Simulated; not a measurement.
# Calculated records

### MoSi2P4 bilayer (AB) in a perpendicular field

The cell holds 14 atoms: 8 P, 4 Si and 2 Mo. Its edges and angles: a = 3.380 Å, b = 3.380 Å, c = 39.606 Å, α = 90.0°, β = 90.0°, γ = 120.0°. Regions: layer 1: MoSi2P4, 7 atoms (4 P, 2 Si and 1 Mo); layer 2: MoSi2P4, 7 atoms (4 P, 2 Si and 1 Mo). Vacuum lies along c.

* method: plane-wave DFT, PBEsol-D3(BJ), built-in PAW (and 5 further levels or steps)
* program: unnamed code
* settings of one run: cutoff 420 eV, 18×18×1 k-mesh, Fermi-Dirac occupations, smearing width 0.02585 eV, 2 layers, stack MoSi2P4 bilayer (AB), PAW set soft 2
* cost: 13 runs, 11 min in all on 8 threads of AMD EPYC 7B13 (Zen 3), shared host (the runs of this entry)
* notes: The program’s warnings: xc potential rough in thin density. Semilocal functionals give gaps that are too small, and excitons are not included. The field series itself is without spin-orbit coupling. The outer anions sit over the metal atoms, one of several polytypes of such layers and not the lowest for every compound.
* gap without field: 0.713 eV
* ionisation energy, upper face: 5.18 eV
* electron affinity, upper face: 4.46 eV
* step between the vacuum levels: 0.0443 eV
* equivalent conductor thickness, atoms held: 22.6 Å
* equivalent conductor thickness, atoms relaxed: 22.7 Å
* largest split over 2k that stays linear in k at 0.1 V/Å: 0.112 eV Å

The induced dipole equals that of a perfect conductor 22.59 Å thick, while the outer atoms lie 21.61 Å apart; an out-of-plane ε follows only once a thickness t is chosen, by 1 − 1/ε = 22.59 Å / t. The two faces differ: the vacuum level above lies 0.04 eV higher than the one below.

[Hosts, paths, dates, database ids (printed as entryN), source tags and the programs' standing remarks are cut or masked in the printed files.]

[Maps of the electrostatic potential energy from the program leave out the sawtooth potential of an applied field or a dipole correction, so their vacuum need not be flat; planar profiles and work functions include it.]
